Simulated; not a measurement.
# VI3 monolayer in a perpendicular field, part 2 of 2

What dipole does a perpendicular field induce in the VI3 monolayer, and does the gap follow? A positive field points along +c.

Plane-wave DFT, PBE-D3(BJ), built-in PAW.

So far. Step 2 (Relaxing the slab): The lattice constant a goes from 7.232 to 6.877 Å.

### 3. Atoms held, field 0

A sawtooth potential applies the field, turning back in the middle of the vacuum. With the dipole correction the typed value is the field outside the slab. The induced dipole is small, so the SCF threshold is tight.

The cell differs from the one that the last finished run ended in (c 37.598 → 21.179 Å).

input.yaml

```yaml
crystal:
  lattice:
    - [6.8773546622, 0.0, 0.0]
    - [-3.4386773311, 5.9559638483, 0.0]
    - [0.0, 0.0, 21.1791486361]
  atoms:
    - { symbol: I, position: [0.6485681088, 0.0, 0.4249462599], spin: -0.06 }
    - { symbol: I, position: [0.0, 0.6485681088, 0.4249462599], spin: -0.06 }
    - { symbol: I, position: [0.3514318912, 0.3514318912, 0.4249462599], spin: -0.06 }
    - { symbol: V, position: [0.3333333333, 0.6666666667, 0.5], spin: 1.96 }
    - { symbol: V, position: [0.6666666667, 0.3333333333, 0.5], spin: 1.96 }
    - { symbol: I, position: [0.3514318912, 0.0, 0.5750537401], spin: -0.06 }
    - { symbol: I, position: [0.0, 0.3514318912, 0.5750537401], spin: -0.06 }
    - { symbol: I, position: [0.6485681088, 0.6485681088, 0.5750537401], spin: -0.06 }
magnetization:
  spin_polarized: true
kpoints:
  mp_grid: { grid: [6, 6, 1] }
  band_path:
    path: [[0, 0, 0], [0.5, 0, 0], [0.33333333, 0.33333333, 0], [0, 0, 0]]
    npoints: 16
hamiltonian:
  xc: pbe
  dispersion: d3bj
scf:
  occupations: { method: fermi_dirac, width: 0.02585 }
  convergence: { dr2_threshold: 1.0e-10 }
efield:
  axis: 3
  dipole_correction: true
  ramp_position: 0.97
  ramp_width: 0.06
  amplitude: 0
output:
  dos: { projected: true, e_range: [-6, 5] }
  write_potential: true
  write_density: true
  volumetric_format: npy
  elf: true
```

Run with:

```bash
$ dft run input.yaml --threads 4 --pin off --max-ram 6144MiB --backend cpu --events-out ev --progress --plain --runs-dir out
```

Numbers of over 12 decimals in the logs are rounded to 6 here.

What it wrote:

```text
[...]
Crystal: 8 atoms, lattice volume = 867.525 Å³
Basis set: ecut = 420 eV, 17063 PW (Γ)
Bands: 80, of which v1, the nominal top of the filled ones, is band 64 counted from 1 (63 counted from 0)
Symmetry: 6 space group operations
k-points: 7 of 36 (time reversal used)
[...]
Starting moments: Σ|m| = 4.28 μB on 8 of 8 sites
[...]
SCF iter   1: F=—  HF=-50907.287065 eV  |F-HF|=—  |Δ(HF+E_count)|=         —  Δρ=8.02e-3 (↑8.02e-3 ↓5.76e-3)  dr2=1.41e0  dr2_m=2.12e-1  M=4.000 μB ∫|m|=4.767 μB  β_m=1.00  ethr=1.05e-3  p=0.000 e·Å  D=2.36e-14 V/Å  ΔV_dip=-0.00 eV  dr2_dipole=7.06e-11  V_vac-E_F(+/−)=5.31/5.31 eV  ⟨swp⟩=3.9  Hψ=6515  notcnv=0
[...]
efield: sawtooth ramp at fractional position 0.9700 (set: `efield.ramp_position`, or a place that a band, a saddle search or an elastic batch's reference lends), width 0.0600; the density the first Hamiltonian is built on has a dipole p = 0.000 e·Å; the dipole correction subtracts the counter field D = 2.36e-14 V/Å, which shifts the + side's vacuum level by -0.00 eV against the − side's; the planar-averaged density in the ramp window peaks in size at 4.3e-6 e/Å³
[...]
SCF iter   2: F=—  HF=-50907.715572 eV  |F-HF|=—  |Δ(HF+E_count)|=   4.29e-1  Δρ=3.33e-3 (↑3.33e-3 ↓2.80e-3)  dr2=3.07e-1  dr2_m=3.84e-3  M=4.000 μB ∫|m|=4.955 μB  β_m=1.00  ethr=1.05e-3  p=-0.000 e·Å  D=-5.43e-7 V/Å  ΔV_dip=0.00 eV  dr2_dipole=1.05e-12  V_vac-E_F(+/−)=5.18/5.18 eV  ⟨swp⟩=4.0  Hψ=2160  notcnv=0  defer=34  κ⁻¹=1.0e0(r=1)
[...]
spin=Collinear: Resta preconditioning applied to the charge; magnetization (m = ρ↑ − ρ↓) channel mixes plain (no charge-response kernel on spin).
density mixer auto → broyden: gapped, with many states about μ (density of states about μ 0.77 of a free-electron gas's, 108 screened modes)
SCF iter   3: F=—  HF=-50908.018917 eV  |F-HF|=—  |Δ(HF+E_count)|=   3.03e-1  Δρ=1.69e-3 (↑1.64e-3 ↓1.69e-3)  dr2=5.89e-2  dr2_m=4.06e-4  M=4.000 μB ∫|m|=5.064 μB  β_m=1.00  ethr=2.40e-4  p=-0.000 e·Å  D=-4.80e-7 V/Å  ΔV_dip=0.00 eV  dr2_dipole=4.26e-11  V_vac-E_F(+/−)=5.16/5.16 eV  ⟨swp⟩=3.9  Hψ=1865  notcnv=0  defer=76  κ⁻¹=3.6e-2(r=2)
[...]
SCF iter  16: F=-50908.209627 eV  HF=-50908.209627 eV  |F-HF|=1.89e-10  |Δ(HF+E_count)|=  6.55e-11  Δρ=3.13e-8 (↑3.13e-8 ↓2.40e-8)  dr2=3.17e-11  dr2_m=3.67e-13  M=4.000 μB ∫|m|=5.064 μB  ethr=1.00e-12  p=0.000 e·Å  D=6.80e-10 V/Å  ΔV_dip=-0.00 eV  dr2_dipole=1.93e-16  V_vac-E_F(+/−)=5.24/5.24 eV  ⟨swp⟩=14.5  Hψ=5267  notcnv=0
SCF 1 converged in 16 iterations: F = -50908.209627 eV  dr2 = 3.17e-11
[...]
this state was not tested for a lower state beside it, because the mixer in use, unlike msr1, does not test its closes by its own steps (another_mixer; see scf.mixing.algorithm and scf.lower_state_search)
NSCF: frozen V_eff on 49 k-points
efield: sawtooth ramp at fractional position 0.9700 (kept from the solve that this one continues, or follows in the run), width 0.0600; the density the first Hamiltonian is built on has a dipole p = 0.000 e·Å; the dipole correction subtracts the counter field D = 6.80e-10 V/Å, which shifts the + side's vacuum level by -0.00 eV against the − side's; the planar-averaged density in the ramp window peaks in size at 4.2e-6 e/Å³
SCF converged after 16 iterations
Magnetization: 4.0000 μB (66.0000 up, 62.0000 down)
Absolute magnetization: 5.0701 μB (∫|ρ↑−ρ↓|, with the PAW one-centre terms)
[...]
Per-site moments (μB) at R_I (Å): [(-0.059929, 1.130599), (-0.059929, 1.130599), (-0.059929, 1.130599), (1.963558, 1.130599), (1.963558, 1.130599), (-0.059929, 1.130599), (-0.059929, 1.130599), (-0.059929, 1.130599)]
Free energy (F): -50908.209627 eV
[...]
Internal energy: -50908.192274 eV  (E = F + TS)
E sigma→0 (E₀):  -50908.200951 eV
Entropy (-TS):   -0.017353 eV (-2.169 meV/atom)
Fermi energy:    -1.403324 eV
Dipole field:    D = -0.000000 V/Å  (p = -0.000000 e·Å, saw-weighted, corrected)
Work function:   Φ+ = 5.2395 eV   Φ− = 5.2395 eV
Levels:          The Fermi level and band energies are counted from a zero that moves with the ramp; work functions are not
[...]
--- Band table (eV; the first three rows and the last of 14) ---
  k-point 0 ↑: bands = [... 60 lower, -2.0587, -2.0587, -1.8288, -1.6117, -1.6110, -1.6110, -1.3525, -1.3525, ... 12 higher]
  k-point 1 ↑: bands = [... 60 lower, -2.5610, -2.2183, -1.7986, -1.6155, -1.5461, -1.4702, -1.3686, -1.3044, ... 12 higher]
  k-point 2 ↑: bands = [... 60 lower, -2.6006, -2.3370, -1.8477, -1.6268, -1.5541, -1.4538, -1.3377, -1.2324, ... 12 higher]
  k-point 6 ↓: bands = [... 60 lower, -2.5649, -2.5649, 0.0740, 0.0740, 0.1949, 0.3828, 0.6371, 0.6371, ... 12 higher]
```

The job ended after 70 s (4 threads of Intel Xeon Platinum 8488C (Sapphire Rapids), shared host; peak memory 4.1 GiB).

This step gave:

```
energy at zero smearing           : -50908.2010 eV
site moments                      : -0.05993, -0.05993, -0.05993, 1.964, 1.964, -0.05993, -0.05993, -0.05993 μB
dipole along the normal           : -3.98e-8 e·Å
gap along the path                : 0.0775 eV
ionisation energy, upper face     : 5.283 eV
electron affinity, upper face     : 5.205 eV
gap, the smaller of path and mesh : 0.0775 eV
```

Running mean over a fixed 2.5 Å (it still follows the layers) of the planar mean; the ramp of the sawtooth is left out. The electron's electrostatic potential energy less the Fermi level by z:

```tsv
z (Å)	electron's electrostatic potential energy less the Fermi level (eV)
2.94	5.24
3.38	5.24
3.82	5.24
4.12	5.24
4.56	5.24
5.00	5.24
5.44	5.23
5.88	5.21
6.18	5.17
6.62	4.97
7.06	4.26
7.50	3.06
7.94	1.86
8.38	0.517
8.68	-0.354
9.12	-1.42
9.56	-1.96
10.00	-2.03
10.44	-2.21
10.74	-2.21
11.18	-2.03
11.62	-1.96
12.06	-1.42
12.50	-0.354
12.80	0.517
13.24	1.86
13.68	3.06
14.12	4.26
14.56	4.97
15.00	5.17
15.30	5.21
15.74	5.23
16.18	5.24
16.62	5.24
17.06	5.24
17.36	5.24
17.80	5.24
18.24	5.24
```

The density of states has structure finer than the step of the table below, so its rows give means over 0.2 eV, whole bins alone (the curve runs from -6 to 2.02 eV). Peaks (eV: height): total -2.55: 31.6, -1.64: 32.5, -1.23: 34.6, -0.24: 25.4, -0.05: 34.0, 0.15: 24.9, 1.69: 32.3; up -2.88: 21.6, -2.53: 22.4, -0.24: 25.4, -0.05: 34.0, 0.07: 21.9, 0.15: 24.9, 1.69: 30.2; down -3.63: 19.8, -2.55: 18.0, -2.50: 24.2, -1.23: 27.3, 1.50: 17.4, 1.72: 24.2, 1.94: 16.6.

The density of states by energy, zero at the Fermi level of the run, which the smearing sets inside the gap; means over each step; values in states/eV a cell:

```tsv
energy (eV)	total	up	down
-5.0	0	0	0
-4.8	2.45	2.45	0
-4.6	4.41	2.74	1.67
-4.4	3.55	0.613	2.94
-4.2	5.32	4.51	0.805
-4.0	6.69	2.13	4.56
-3.8	14.3	8.90	5.42
-3.6	12.1	3.99	8.13
-3.4	9.22	5.59	3.63
-3.2	9.77	5.29	4.48
-3.0	6.45	1.78	4.67
-2.8	9.65	8.03	1.62
-2.6	15.4	6.03	9.37
-2.4	10.4	3.90	6.49
-2.2	11.8	5.91	5.90
-2.0	11.1	4.81	6.26
-1.8	9.46	4.24	5.22
-1.6	12.4	6.17	6.27
-1.4	9.91	4.78	5.13
-1.2	13.2	5.83	7.38
-1.0	6.65	2.82	3.83
-0.8	2.24	0.893	1.35
-0.6	0.228	0.0821	0.146
-0.4	5.02	5.02	0
-0.2	10.6	10.6	0
0.0	11.4	11.4	0
0.2	5.48	5.48	0
0.4	0	0	0
0.6	0	0	0
0.8	0	0	0
1.0	0	0	0
1.2	0	0	0
1.4	3.47	0	3.47
1.6	15.9	8.85	7.10
1.8	18.7	11.3	7.42
```

Projected DOS per atom over height of the atomic layer and energy from the Fermi level. Layers: I3 V2 I3 from below.

Ten even steps from '0' (0.00 states/eV) to '9' (6.50 states/eV), each cell a mean:
```
090
040
000
000
000
060
030
000
202
202
202
212
212
111
111
202
101
000
000
000
000
000
```
Columns: height of the atomic layer (Å) from 9 to 12.2; rows upwards: energy from the Fermi level (eV) from -5.96 to 1.96.

Projected DOS per atom, spin up over height of the atomic layer and energy from the Fermi level. Layers: I3 V2 I3 from below.

Values in states/eV, 22 rows by 3 columns, each cell a mean:
```
0.52 2.53 0.52
0.16 0.80 0.16
0.00 0.00 0.00
0.00 0.00 0.00
0.03 0.17 0.03
0.42 4.03 0.42
0.15 2.15 0.15
0.09 0.04 0.09
0.59 0.27 0.59
0.78 0.34 0.78
0.67 0.30 0.67
0.81 0.50 0.81
0.58 0.55 0.58
0.55 0.72 0.55
0.67 0.49 0.67
0.82 0.40 0.82
0.55 0.16 0.55
0.30 0.20 0.30
0.31 0.28 0.31
0.00 0.00 0.00
0.00 0.00 0.00
0.00 0.00 0.00
```
Columns: height of the atomic layer (Å) from 9 to 12.2; rows upwards: energy from the Fermi level (eV) from -5.96 to 1.96.

Projected DOS per atom, spin down over height of the atomic layer and energy from the Fermi level. Layers: I3 V2 I3 from below.

Values in states/eV, 22 rows by 3 columns, each cell a mean:
```
0.12 3.97 0.12
0.06 2.25 0.06
0.00 0.00 0.00
0.00 0.00 0.00
0.00 0.00 0.00
0.00 0.00 0.00
0.00 0.00 0.00
0.17 0.02 0.17
0.77 0.09 0.77
0.89 0.15 0.89
0.76 0.16 0.76
0.94 0.36 0.94
0.89 0.61 0.89
0.45 0.24 0.45
0.60 0.17 0.60
0.93 0.20 0.93
0.59 0.21 0.59
0.33 0.22 0.33
0.04 0.03 0.04
0.00 0.00 0.00
0.00 0.00 0.00
0.00 0.00 0.00
```
Columns: height of the atomic layer (Å) from 9 to 12.2; rows upwards: energy from the Fermi level (eV) from -5.96 to 1.96.

Deep bands are left out, so band numbers here count from the lowest band kept and differ from the log's. The electronic bands at the labelled points (eV, zero at the Fermi level of the run, which the smearing sets inside the gap; # counts the bands kept):

```tsv
point	up #21	up #22	up #23	up #24	down #15	down #16	down #17	down #18
Γ	-0.21	-0.21	0.05	0.05	-1.23	-1.23	-0.64	-0.64
halfway	-0.14	-0.04	0.04	0.14	-1.52	-1.31	-1.23	-0.86
M	-0.17	-0.06	0.09	0.18	-1.59	-1.46	-1.28	-0.90
halfway	-0.17	-0.06	0.08	0.15	-1.50	-1.50	-1.22	-1.01
K	-0.15	-0.11	0.09	0.09	-1.49	-1.49	-1.16	-1.16
halfway	-0.11	-0.04	0.05	0.14	-1.41	-1.34	-1.24	-0.95
Γ	-0.21	-0.21	0.05	0.05	-1.23	-1.23	-0.64	-0.64
```

Spin density in the ca plane at fractional y = 0.333, with atoms of I and V within 0.2 Å of it.

Values in units of 1e-1 e/Å³, 10 rows by 16 columns, each cell a mean:
```
 0.0  0.0  0.0  0.0  0.0  0.0  0.0  0.0  0.1  0.0 -0.1  0.0  0.0  0.0  0.0  0.0
 0.0  0.0  0.0  0.0  0.0  0.0  0.0  0.1  0.6  0.3 -0.1  0.0  0.0  0.0  0.0  0.0
 0.0  0.0  0.0  0.0  0.0  0.0  0.0  0.3  5.6  4.1  0.2  0.0  0.0  0.0  0.0  0.0
 0.0  0.0  0.0  0.0  0.0  0.0  0.0  0.4  8.1  8.4  0.3  0.0  0.0  0.0  0.0  0.0
 0.0  0.0  0.0  0.0  0.0  0.0  0.0  0.0  0.7  1.5  0.1  0.0  0.0  0.0  0.0  0.0
 0.0  0.0  0.0  0.0  0.0  0.0  0.0 -0.1  0.0  0.2  0.0  0.0  0.0  0.0  0.0  0.0
 0.0  0.0  0.0  0.0  0.0  0.0  0.0  0.0 -0.1  0.0  0.0  0.0  0.0  0.0  0.0  0.0
 0.0  0.0  0.0  0.0  0.0  0.0  0.0 -0.1  0.0  0.0  0.0  0.0  0.0  0.0  0.0  0.0
 0.0  0.0  0.0  0.0  0.0  0.0  0.0  0.0  0.0  0.0 -0.1  0.0  0.0  0.0  0.0  0.0
 0.0  0.0  0.0  0.0  0.0  0.0  0.0  0.0  0.0 -0.1 -0.1  0.0  0.0  0.0  0.0  0.0
```
Columns run along c (16.0 Å, from fractional 0.08 to 0.84 of the cell), rows up along a (6.9 Å). Atoms in or near the plane, at fractional coordinates: I at (0.42, 0.35), V at (0.50, 0.67), I at (0.58, 0.00).

Electrostatic potential energy in the ca plane at fractional y = 0.333, with atoms of I and V within 0.2 Å of it. With pseudopotentials it is smooth inside the atoms' cores, unlike the true potential.

Ten even steps from '0' (-21 eV) to '9' (4 eV), each cell a mean:
```
99999999999999999999999997129931799999999999
99999999999999999999999987401204899999999999
99999999999999999999998777642247999999999999
99999999999999999999986312567789999999999999
99999999999999999999873000158999999999999999
99999999999999999999861000048999999999999999
99999999999999999999861000058999999999999999
99999999999999999998874100378999999999999999
99999999999999999976556545789999999999999999
99999999999999999731114778899999999999999999
99999999999999998504731689999999999999999999
99999999999999998418971589999999999999999999
99999999999999998505841589999999999999999999
99999999999999999720113799999999999999999999
99999999999999999875457899987788999999999999
99999999999999999998889998741137999999999999
99999999999999999999999998303303899999999999
99999999999999999999999997139941799999999999
```
Columns run along c (16.0 Å, from fractional 0.08 to 0.84 of the cell; values clipped at the 3rd and 97th percentile), rows up along a (6.9 Å). Atoms in or near the plane, at fractional coordinates: I at (0.42, 0.35), V at (0.50, 0.67), I at (0.58, 0.00).

ELF in the ca plane at fractional y = 0.333, with atoms of I and V within 0.2 Å of it. It is the smooth field of the valence electrons, not physical close to the nuclei.

Ten even steps from '0' (0.00) to '9' (0.80), each cell a mean:
```
00000000000000000000000037752258996310000000
00000000000000000000111127876679985310000000
00000000000000000001111113788889863100000000
00000000000000000001111242257776421000000000
00000000000000000001112787323321000000000000
00000000000000000000114989721100000000000000
00000000000000000001213899621100000000000000
00000000000000001245542366211100000000000000
00000000000000135788886321112110000000000000
00000000000001368987778731111100000000000000
00000000000002589975357851000000000000000000
00000000000012589973336861000000000000000000
00000000000002479974357851000000000000000000
00000000000001368987778841123332100000000000
00000000000000136888888522578887521000000000
00000000000000002356664115888889863100000000
00000000000000000001110027875578985210000000
00000000000000000000000038753358996310000000
```
Columns run along c (16.0 Å, from fractional 0.08 to 0.84 of the cell), rows up along a (6.9 Å). Atoms in or near the plane, at fractional coordinates: I at (0.42, 0.35), V at (0.50, 0.67), I at (0.58, 0.00).

The gap is 0.08 eV, with the valence edge 5.28 eV and the conduction edge 5.21 eV under the upper vacuum level. Spin-orbit coupling, left out in this run, matters for the bands of elements this heavy.

### 4. Single point, field 0.1 V/Å

input.yaml: that of step 3 with these lines changed.

```diff
@@ -32,5 +32,4 @@
   ramp_width: 0.06
-  amplitude: 0
+  amplitude: 0.1
 output:
-  dos: { projected: true, e_range: [-6, 5] }
   write_potential: true
@@ -38,2 +37 @@
   volumetric_format: npy
-  elf: true
```

What it wrote:

```text
[...]
Crystal: 8 atoms, lattice volume = 867.525 Å³
Basis set: ecut = 420 eV, 17063 PW (Γ)
Bands: 80, of which v1, the nominal top of the filled ones, is band 64 counted from 1 (63 counted from 0)
Symmetry: 6 space group operations
k-points: 7 of 36 (time reversal used)
[...]
Starting moments: Σ|m| = 4.28 μB on 8 of 8 sites
[...]
k-point 1 ↑: bands = [... 60 lower, -2.5613, -2.2187, -1.7990, -1.6159, -1.5465, -1.4706, -1.3689, -1.3048, ... 12 higher]
  k-point 2 ↑: bands = [... 60 lower, -2.6011, -2.3374, -1.8481, -1.6272, -1.5545, -1.4542, -1.3380, -1.2328, ... 12 higher]
  k-point 6 ↓: bands = [... 60 lower, -2.5653, -2.5653, 0.0736, 0.0736, 0.1945, 0.3825, 0.6367, 0.6367, ... 12 higher]
[key lines of the parts left out:]
SCF converged after 16 iterations
Magnetization: 4.0000 μB (66.0000 up, 62.0000 down)
Free energy (F): -50908.215839 eV
Fermi energy:    -1.403700 eV
Dipole field:    D = 0.025913 V/Å  (p = 0.124234 e·Å, saw-weighted, corrected)
```

Wall time 73 s (4 threads); peak memory 4.1 GiB; 4.8 min of CPU time.

The dipole is 0.124 e·Å, and the gap 0.077 eV.

### 5. Atoms held, field -0.1 V/Å

input.yaml: that of step 4 with these lines changed.

```diff
@@ -32,3 +32,3 @@
   ramp_width: 0.06
-  amplitude: 0.1
+  amplitude: -0.1
 output:
```

What it wrote:

```text
[...]
Crystal: 8 atoms, lattice volume = 867.525 Å³
Basis set: ecut = 420 eV, 17063 PW (Γ)
Bands: 80, of which v1, the nominal top of the filled ones, is band 64 counted from 1 (63 counted from 0)
Symmetry: 6 space group operations
k-points: 7 of 36 (time reversal used)
[...]
Starting moments: Σ|m| = 4.28 μB on 8 of 8 sites
[...]
k-point 1 ↑: bands = [... 60 lower, -2.5613, -2.2187, -1.7990, -1.6159, -1.5465, -1.4706, -1.3689, -1.3048, ... 12 higher]
  k-point 2 ↑: bands = [... 60 lower, -2.6011, -2.3374, -1.8481, -1.6272, -1.5545, -1.4542, -1.3380, -1.2328, ... 12 higher]
  k-point 6 ↓: bands = [... 60 lower, -2.5653, -2.5653, 0.0736, 0.0736, 0.1945, 0.3825, 0.6367, 0.6367, ... 12 higher]
[key lines of the parts left out:]
SCF converged after 16 iterations
Magnetization: 4.0000 μB (66.0000 up, 62.0000 down)
Free energy (F): -50908.215839 eV
Fermi energy:    -1.403698 eV
Dipole field:    D = -0.025913 V/Å  (p = -0.124234 e·Å, saw-weighted, corrected)
```

Wall time 78 s (4 threads); peak memory 4.1 GiB; 5 min of CPU time.

The dipole is -0.124 e·Å, and the gap 0.077 eV.

### 6. Response, atoms held

This step: plane-wave DFT, PBE-D3(BJ), built-in PAW; response to a field along the normal, atoms held.

The dipoles give the slope, and the difference of two potentials shows where the field is screened.

Numbers from this step:

```
equivalent conductor thickness p/(ε₀AE) : 5.488 Å
distance between the outer atoms        : 3.179 Å
```

Dipole of the cell against applied field:

```tsv
applied field (V/Å)	dipole of the cell (e·Å)
-0.1000	-0.124
0.0000	0
0.1000	0.124
```

The total moment stays at 4 μB for applied field from -0.1 to 0.1 V/Å.

Local field over the applied field, running mean. From the potentials at -0.1 and 0.1 V/Å; running mean over 2.5 Å. Local field over applied field against z:

```tsv
z (Å)	local field over applied field
4.12	0.999
4.56	0.998
5.00	0.995
5.44	0.986
5.88	0.965
6.32	0.920
6.77	0.833
7.21	0.706
7.65	0.556
8.09	0.397
8.53	0.249
8.97	0.139
9.41	0.0833
9.85	0.0625
10.30	0.0512
10.88	0.0512
11.32	0.0625
11.77	0.0833
12.21	0.139
12.65	0.249
13.09	0.397
13.53	0.556
13.97	0.706
14.41	0.833
14.85	0.920
15.30	0.965
15.74	0.986
16.18	0.995
16.62	0.998
17.06	0.999
```

Electrons, planar mean, per unit field. Table of induced electron density by z:

```tsv
z (Å)	induced electron density (e/Å³ per V/Å)
4.5	7.3e-6
5.0	2.3e-5
5.5	7.2e-5
6.0	2.1e-4
6.5	5.7e-4
7.0	0.00141
7.5	0.00282
8.0	0.00327
8.5	0.00147
9.0	0.00102
9.5	1.7e-4
10.0	-0.00104
10.5	-2.2e-4
11.0	9.7e-4
11.5	1.8e-4
12.0	-5.3e-4
12.5	-0.00136
13.0	-0.00268
13.5	-0.00325
14.0	-0.00187
14.5	-8.0e-4
15.0	-3.0e-4
15.5	-1.1e-4
16.0	-3.5e-5
16.5	-1.1e-5
17.0	-3.4e-6
```

By hand: between -0.1 and 0.1 V/Å the dipole changes by 0.2485 e·Å, a slope of 1.242 e·Å²/V. A perfect conductor of thickness t has p = ε₀AEt, so t = 180.95 × 1.242 / 40.961 = 5.49 Å (e/ε₀ = 180.95 V·Å, A in Å²).

The induced dipole is that of a conductor 5.49 Å thick.

### 7. What came out

```json
{"gap without field": "0.0775 eV", "ionisation energy, upper face": "5.28 eV", "electron affinity, upper face": "5.21 eV", "equivalent conductor thickness, atoms held": "5.49 Å"}
```

What this shows: The induced dipole equals that of a perfect conductor 5.49 Å thick, while the outer atoms lie 3.18 Å apart; an out-of-plane ε follows only once a thickness t is chosen, by 1 − 1/ε = 5.49 Å / t. The gap stays within 0.01 eV of 0.08 eV over the fields run, up to 0.1 V/Å in size. Semilocal functionals give gaps that are too small, and excitons are not included. The magnetic order is the one reached from the typed start; other orders were not compared. Spin-orbit coupling is left out, which matters for the bands of elements this heavy.

[Logs are printed without paths, hosts, clocks, repeated set-up lines and the standing remarks that a program may print on its own settings, such as how far it seeks lower states.]

[Hosts, paths, dates, database ids (printed as entryN), source tags and the programs' standing remarks are cut or masked in the printed files.]

[Maps of the electrostatic potential energy from the program leave out the sawtooth potential of an applied field or a dipole correction, so their vacuum need not be flat; planar profiles and work functions include it.]
